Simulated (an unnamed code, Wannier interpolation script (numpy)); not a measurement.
# 1 ML Ni on Cu(111), hcp site, 2 substrate layers: anomalous Hall and Nernst conductivities from Wannier functions, part 2 of 2

How large a transverse current does the Berry curvature of 1 ML Ni on Cu(111), hcp site, 2 substrate layers drive, and how does it follow the filling?

unnamed code; PBE, plane waves, spinors with spin–orbit coupling; Wannier interpolation.

So far. Step 2 (The state with spin–orbit coupling): The run ends ferromagnetic, in the typed pattern.

## 4. Berry-phase sums

Level of this step: Wannier interpolation of PBE plane-wave DFT on spinors with spin-orbit coupling, norm-conserving fully relativistic potentials; rigid bands, intrinsic parts; majority spin along the axis (Wannier interpolation script (numpy)).

The Berry curvature peaks sharply where spin–orbit coupling splits states near the Fermi energy, so the sum is repeated on finer meshes, and a temperature smooths the occupation step.

A script picks the subspace from the projections, lowers the spread by a short descent, and takes spin and orbital operators from the orthonormalised projections. Pairs of states closer than 0.02 eV are damped in the spin and orbital sums (the key broadening serves the optics alone). Meshes are rounded to multiples of the Wannier mesh, and the results are averaged over the point group, which imposes its zeros and equalities. The tops of the windows are set anew from the energies on the Wannier mesh. The cell holds 18.1 Å along the normal, vacuum included. Logs give S/cm of that cell; tables and results give the sheet's conductance, and components with a current or field along the normal have no meaning. The axis is that of the majority spin, which the programs print as a positive magnetization.

berry.in reads:

```
seed = w
model = projections
fermi_energy = 2.64386
temperature = 200
threads = 4
electrons = 32
moments = -0.000 0.000 -0.012  -0.000 0.000 -0.023  0.000 -0.000 0.582
meshes = 55 55 1  120 120 1  175 175 1
reduce_mesh = true
outer_window = -5.95 40.51
frozen_window = -5.95 4.64
subspace_iterations = 15
spread_steps = 150
start = atomic
broadening = 0.2
plane = -0.5 -0.5 -0.0  1 0 0  0 1 0
plane_points = 61
node_window = 0.2
node_mesh = 10
tight_binding_limit = true
bands_file = bands.tsv
path = 0 0 0  0.5 -1.365e-07 0  0.33333334 0.33333319 0  0 0 0
check_window = 1.5
```

Command:

```sh
python berry.py berry.in
```

Output:

```text
Wannier interpolation of Berry-phase quantities

 bands 180, functions 54, k-points 25 (5 5 1), neighbours 8
 states in the outer window: 134 to 155; frozen: 30 to 38
 subspace: Omega_I = 31.6361 A^2 after 15 iterations; least singular value of the projections 7.60e-02; spread descent 150 steps; share on the trial orbitals 0.9729
 total spread 40.5447 A^2
   n      centre (A)                     spread (A^2)
   1   -0.0915   -0.5726    7.0601     0.9731
   2   -0.0923   -0.5725    7.0610     0.9739
   3    1.6252    0.8289    8.5834     0.9400
   4    1.5081    1.0948    8.7003     0.9010
   5    0.0126   -0.0003    5.9469     1.0522
   6    0.0088    0.0002    5.9476     1.0567
[...]
sums are averaged over 6 operations of the point group (3 with time reversal)
 Fermi level of the model for 32 electrons at 200 K: 2.6546 eV (+11 meV from the typed one)

 bands on the path within 1.5 eV of the Fermi level: miss against the run's own, r.m.s. 35.1 meV, largest 348 meV (954 levels)
 model ready after 21 s

 anomalous Hall conductivity at the Fermi level (S/cm)
   mesh            T = 0: yz          zx          xy    |  T: yz          zx          xy       seconds   points summed
   55   55    1          0.0         0.0       398.7  |         0.0         0.0       412.9       4.9      3025
  120  120    1          0.0         0.0       513.9  |         0.0         0.0       485.2       4.5      2725
  175  175    1          0.0         0.0       494.8  |         0.0         0.0       470.7       8.6      5550
 mesh 55 55 1: spin Hall z:xy x:yz y:zx     154.4       5.1       7.9; orbital     229.8    -349.8      -6.4; Nernst   0.000   0.000  -0.731
 mesh 120 120 1: spin Hall z:xy x:yz y:zx     166.1       5.2       8.9; orbital     236.1    -349.0      -7.8; Nernst   0.000   0.000  -1.245
 mesh 175 175 1: spin Hall z:xy x:yz y:zx     162.9       4.5       8.8; orbital     238.1    -348.8      -7.7; Nernst   0.000   0.000  -1.251
 without the off-diagonal position elements, mesh 120 120 1, at T:         0.0         0.0       486.0
 largest part removed by the averaging on the shifted mesh 55 55 1 (noise of model and mesh): ahc 3, shc 43, ohc 29

 at the Fermi level, T = 200 K: states below 32.001, density of states 2.965 /eV a cell
 anomalous Nernst conductivity yz zx xy (A/(m K)):     0.000     0.000    -1.251
 plasma energies xx yy zz (eV):    3.996    3.996    0.000
 spin moment of the model (muB):    0.000    0.000    0.493
 orbital moment about the atoms (muB):   0.0000   0.0000   0.0772
 spin Hall conductivity ((hbar/e) S/cm); rows current, columns field
   x        17.5        0.0        0.0
             0.0      -17.5        4.5
             0.0       -8.8        0.0
   y         0.0      -17.5       -4.5
           -17.5        0.0        0.0
             8.8        0.0        0.0
   z         0.0      162.9        0.0
          -162.9        0.0        0.0
             0.0        0.0        0.0
 orbital (atom-centred) Hall conductivity ((hbar/e) S/cm); rows current, columns field
   x        35.5        0.0        0.0
             0.0      -35.5     -348.8
             0.0        7.7        0.0
   y         0.0      -35.5      348.8
           -35.5        0.0        0.0
            -7.7        0.0        0.0
   z         0.0      238.1        0.0
          -238.1        0.0        0.0
             0.0        0.0        0.0
 Berry curvature dipole D_ab:   0.0000   0.0827   0.0000  -0.0827   0.0000   0.0000   0.0000   0.0000   0.0000

[...]
curvature map on 61 x 61 points: largest |Omega| x y z (A^2)       69.8       57.4      449.1

 touching points of neighbouring bands within 0.2 eV: 0 found (1 s; the search isn't exhaustive)
    k (fractional)              lower band  E-EF (eV)  Chern number

 done after 50 s
```

The job ended after 51 s (4 threads of Intel Xeon Platinum 8488C (Sapphire Rapids), shared host; peak memory 0.53 GiB; 2 min of CPU time).

The model follows the run's bands within 1.5 eV of the Fermi energy to 35 meV r.m.s. and 348 meV at worst, inside the 50 and 400 meV that were set as limits.

Wannier model against the run's bands. Electronic bands along the path, in eV, zero at the Fermi level of the self-consistent run; # counts the bands kept:

| point | #28 | #29 | #30 | #31 | #32 | #33 | #34 | #35 |
| --- | --- | --- | --- | --- | --- | --- | --- | --- |
| Γ | -1.44 | -1.05 | -1.03 | -0.91 | -0.86 | -0.61 | -0.52 | 0.03 |
| 0.47 of the way | -1.21 | -1.10 | -1.08 | -0.75 | -0.64 | -0.33 | -0.03 | 0.69 |
| M | -0.34 | -0.15 | 0.49 | 0.64 | 0.78 | 1.51 | 1.51 | 2.30 |
| 0.53 of the way | -0.49 | -0.46 | -0.27 | 1.95 | 2.03 | 2.75 | 2.77 | 3.44 |
| K | -0.82 | -0.63 | -0.18 | 4.44 | 4.45 | 4.60 | 4.61 | 4.71 |
| 0.53 of the way | -1.17 | -1.03 | -0.78 | -0.71 | -0.65 | -0.12 | -0.03 | 1.24 |
| Γ | -1.44 | -1.05 | -1.03 | -0.91 | -0.86 | -0.61 | -0.52 | 0.03 |

The same for DFT:

| point | #28 | #29 | #30 | #31 | #32 | #33 | #34 | #35 |
| --- | --- | --- | --- | --- | --- | --- | --- | --- |
| Γ | -1.44 | -1.05 | -1.03 | -0.91 | -0.86 | -0.61 | -0.52 | 0.03 |
| M | -0.32 | -0.14 | 0.51 | 0.59 | 0.73 | 1.30 | 1.31 | 2.10 |
| K | -0.82 | -0.63 | -0.18 | 4.04 | 4.04 | 4.09 | 4.12 | 4.34 |
| Γ | -1.44 | -1.05 | -1.03 | -0.91 | -0.86 | -0.61 | -0.52 | 0.03 |

On the meshes from coarse to fine the Hall conductance at 200 K reads 1.932, 2.270 and 2.202 e²/h. The last step changes it by about 3 %.

On the meshes from coarse to fine the spin Hall component z:xy at 200 K reads 0.722, 0.777 and 0.762 (hbar/e) e²/h. The last step changes it by about 2 %, so at the Fermi energy the sum has settled for this model.

T = 200 K, mesh [175, 175, 1]. Anomalous Hall conductivity, xy against shift of the Fermi energy, zero at the neutral filling:

| shift of the Fermi energy (eV) | anomalous Hall conductivity, xy (e²/h) |
| --- | --- |
| -1.50 | -0.537 |
| -1.40 | -0.347 |
| -1.30 | 0.215 |
| -1.20 | 0.882 |
| -1.10 | 0.317 |
| -1.00 | 0.092 |
| -0.90 | -0.096 |
| -0.80 | 0.952 |
| -0.65 | 0.666 |
| -0.55 | -1.19 |
| -0.45 | -1.76 |
| -0.35 | 0.416 |
| -0.25 | 1.01 |
| -0.15 | 0.104 |
| -0.05 | 1.17 |
| 0.00 | 2.20 |
| 0.05 | 1.83 |
| 0.15 | 0.649 |
| 0.25 | 1.07 |
| 0.35 | 2.08 |
| 0.45 | 1.62 |
| 0.55 | 0.598 |
| 0.65 | 0.314 |
| 0.80 | 0.173 |
| 0.90 | 0.13 |
| 1.00 | 0.102 |
| 1.10 | 0.082 |
| 1.20 | 0.066 |
| 1.30 | 0.054 |
| 1.40 | 0.045 |
| 1.50 | 0.046 |

T = 200 K, mesh [175, 175, 1]. Anomalous Nernst conductivity, xy against shift of the Fermi energy, zero at the neutral filling:

| shift of the Fermi energy (eV) | anomalous Nernst conductivity, xy (nA/K) |
| --- | --- |
| -1.50 | 2.91 |
| -1.40 | -2.17 |
| -1.35 | -0.618 |
| -1.25 | -0.738 |
| -1.20 | -2.12 |
| -1.10 | 2.62 |
| -1.00 | 0.475 |
| -0.95 | 1.04 |
| -0.85 | -2.88 |
| -0.75 | 2.23 |
| -0.70 | -1.71 |
| -0.60 | 5.87 |
| -0.55 | 1.74 |
| -0.45 | -1.04 |
| -0.35 | -1.55 |
| -0.30 | -1.85 |
| -0.20 | 2.93 |
| -0.10 | -0.711 |
| -0.05 | -2.69 |
| 0.00 | -2.27 |
| 0.05 | 3.39 |
| 0.10 | 2.21 |
| 0.20 | -0.901 |
| 0.30 | -2.04 |
| 0.35 | -1.80 |
| 0.45 | 1.93 |
| 0.55 | 1.04 |
| 0.60 | 0.502 |
| 0.70 | 0.201 |
| 0.75 | 0.143 |
| 0.85 | 0.076 |
| 0.95 | 0.051 |
| 1.00 | 0.045 |
| 1.10 | 0.033 |
| 1.20 | 0.025 |
| 1.25 | 0.024 |
| 1.35 | 0.016 |
| 1.40 | 0.013 |
| 1.50 | -0.025 |

Bands and moments of 0 K. The anomalous Nernst conductivity, xy by T:

| T (K) | anomalous Nernst conductivity, xy (nA/K) |
| --- | --- |
| 50 | -2.52 |
| 100 | -3.04 |
| 150 | -2.67 |
| 200 | -2.27 |
| 300 | -1.63 |
| 400 | -1.26 |
| 500 | -1.11 |

T = 200 K, mesh [175, 175, 1]. Table of spin Hall conductivity, z:xy by shift of the Fermi energy, zero at the neutral filling:

| shift of the Fermi energy (eV) | spin Hall conductivity, z:xy ((hbar/e) e²/h) |
| --- | --- |
| -1.50 | 1.19 |
| -1.35 | 1.07 |
| -1.20 | 0.051 |
| -1.05 | -0.211 |
| -0.95 | 0.163 |
| -0.80 | 1.45 |
| -0.65 | 1.49 |
| -0.50 | 1.00 |
| -0.35 | 0.641 |
| -0.20 | 0.77 |
| -0.05 | 0.576 |
| 0.00 | 0.762 |
| 0.05 | 0.812 |
| 0.20 | 0.522 |
| 0.35 | 1.09 |
| 0.50 | 0.584 |
| 0.65 | 0.264 |
| 0.80 | 0.182 |
| 0.95 | 0.139 |
| 1.05 | 0.119 |
| 1.20 | 0.093 |
| 1.35 | 0.072 |
| 1.50 | 0.07 |

Sign(Ω) log10(1 + |Ω|/Å²), Ω along z of the filled states over k along [1.0, 0.0, 0.0] and k along [0.0, 1.0, 0.0].

Ten even steps from '0' (-1.89) to '9' (0.98), each cell a mean:
```
754444444445556888778888888888
995256666666535898777777777788
779356677777654687877666667777
886555666666665557887766666778
876655666666666556678876666778
876666666666666666666887766778
876666666533344566666678777778
876666665237874246666667887778
876666665147787632566666688778
877566665124433442256666567988
889454665246410135735666547888
565345666438741025872566754466
444456666644985335893466666544
555546766665468645893466667754
455554677666542432432566667754
456655456766665443345566667764
456666555676666666666666667754
456666655457666566666666766754
556666665545655556666665555654
555666666555433456666666544355
455555555555446887666666679874
544555555555446887888888887986
```
Columns: k along [1.0, 0.0, 0.0] from -0.5 to 0.5; rows upwards: k along [0.0, 1.0, 0.0] from -0.5 to 0.5.

## 5. A second gauge

The Hall conductivity doesn't hang on the choice of functions if both span the same states, so a second set is a check.

berry.in reads:

```
seed = w
model = tb_file
fermi_energy = 2.64386
temperature = 200
threads = 4
electrons = 32
moments = -0.000 0.000 -0.012  -0.000 0.000 -0.023  0.000 -0.000 0.582
meshes = 55 55 1  120 120 1
all_quantities = false
reduce_mesh = true
bands_file = bands.tsv
path = 0 0 0  0.5 -1.365e-07 0  0.33333334 0.33333319 0  0 0 0
check_window = 1.5
```

Command:

```sh
python berry.py berry.in
```

Output:

```text
Wannier interpolation of Berry-phase quantities

 model read from w_tb: 54 functions, 37 lattice vectors, mesh 5 5 1
 total spread 40.2349 A^2
   n      centre (A)                     spread (A^2)
   1    0.0848    0.4833    7.0886     0.8756
   2    0.0890    0.4817    7.0873     0.8752
   3    1.5671    1.1335    8.7413     0.9404
   4    1.5705    1.1324    8.7423     0.9414
   5    0.0069    0.0121    6.0795     1.0177
   6    0.0071    0.0117    6.0766     1.0231
[...]
sums are averaged over 6 operations of the point group (3 with time reversal)
 Fermi level of the model for 32 electrons at 200 K: 2.6497 eV (+6 meV from the typed one)

 bands on the path within 1.5 eV of the Fermi level: miss against the run's own, r.m.s. 37.6 meV, largest 327 meV (957 levels)
 model ready after 1 s

 anomalous Hall conductivity at the Fermi level (S/cm)
   mesh            T = 0: yz          zx          xy    |  T: yz          zx          xy       seconds   points summed
   55   55    1          0.0         0.0       391.0  |         0.0         0.0       496.4       2.1      3025
  120  120    1          0.0         0.0       425.0  |         0.0         0.0       417.3       1.9      2725
 largest part removed by the averaging on the shifted mesh 55 55 1 (noise of model and mesh): ahc 4

 at the Fermi level, T = 200 K: states below 31.996, density of states 3.021 /eV a cell
 anomalous Nernst conductivity yz zx xy (A/(m K)):     0.000     0.000    -0.863

[...]
done after 5 s
```

Elapsed: 5.8 s, on 4 threads; peak memory 0.17 GiB.

This step gave:

```yaml
miss_along_the_path_near_the_fermi_energy_r_m_s: 0.03761 eV
total_spread: 40.23 Å²
```

On the same mesh the Hall value goes from 2.27 to 1.95 e²/h, a change of 14 %. The Nernst value goes from -2.3 to -1.6 nA/K.

## 6. By hand

The log gives 470.7 S/cm for a cell 18.13 Å high. A sheet's conductance is that value times the height: 470.7 S/cm × 18.13×10⁻⁸ cm = 8.532×10⁻⁵ S. One quantum is e²/h = 3.874×10⁻⁵ S, so the sheet carries 2.202 e²/h, whatever the vacuum.

## 7. Summary of results

```yaml
state: ferromagnetic
anomalous_hall_conductivity_at_200_k_sigma_xy: 2.202 e²/h
anomalous_nernst_conductivity_at_200_k_alpha_xy: -2.27 nA/K
spin_hall_conductivity_z_xy_spin_current_field_at_200_k: 0.762 (hbar/e) e²/h
wannier_functions: 54, miss along the path 35 meV r.m.s. near the Fermi energy
```

In words: At 200 K the intrinsic Hall conductivity of the sheet is 2.20 e²/h. The spin Hall conductivity z:xy is 0.762 (hbar/e) e²/h. Within ±1.0 eV this spin Hall component is largest in size, about 1.7, with the Fermi energy shifted by -0.75 eV; away from zero shift the mesh wasn't checked. Two sets of Wannier functions give Hall values 14 % apart on the same mesh. A shift of the Fermi energy by ±0.1 eV moves the largest component between 0.895 and 2.20 e²/h, so doping, disorder or another functional can change it much. Leaving out the off-diagonal position elements (the tight-binding limit) moves the Hall vector by 0.16 %. The curvature is concentrated in small spots (up to 449 Å² on the map), which is why the sums need dense meshes. In the results only the spin Hall component with the spin along the moments is given; where spin–orbit splittings are small, it also hangs on the damping of close pairs (0.02 eV here). Only the intrinsic part is computed; wherever there are carriers, scattering adds side-jump and skew parts of either sign. The typed magnetic state was kept; it was not shown to be the lowest, and a real sample may order otherwise. The atoms were not relaxed.

[Logs and program files are shortened in this print: banners, set-up blocks, solver, clock and traceback lines can be left out without a mark of their own.]

[Logs are printed without paths, hosts, clocks, repeated set-up lines and the standing remarks that a program may print on its own settings, such as how far it seeks lower states.]

[Hosts, paths, dates, database ids (printed as entryN), source tags and the programs' standing remarks are cut or masked in the printed files.]

[Where a cell is said to come from a database of computed structures, the database is the Materials Project.]

[Lattice constants of own cells that a recipe calls measured were typed without a cited source.]
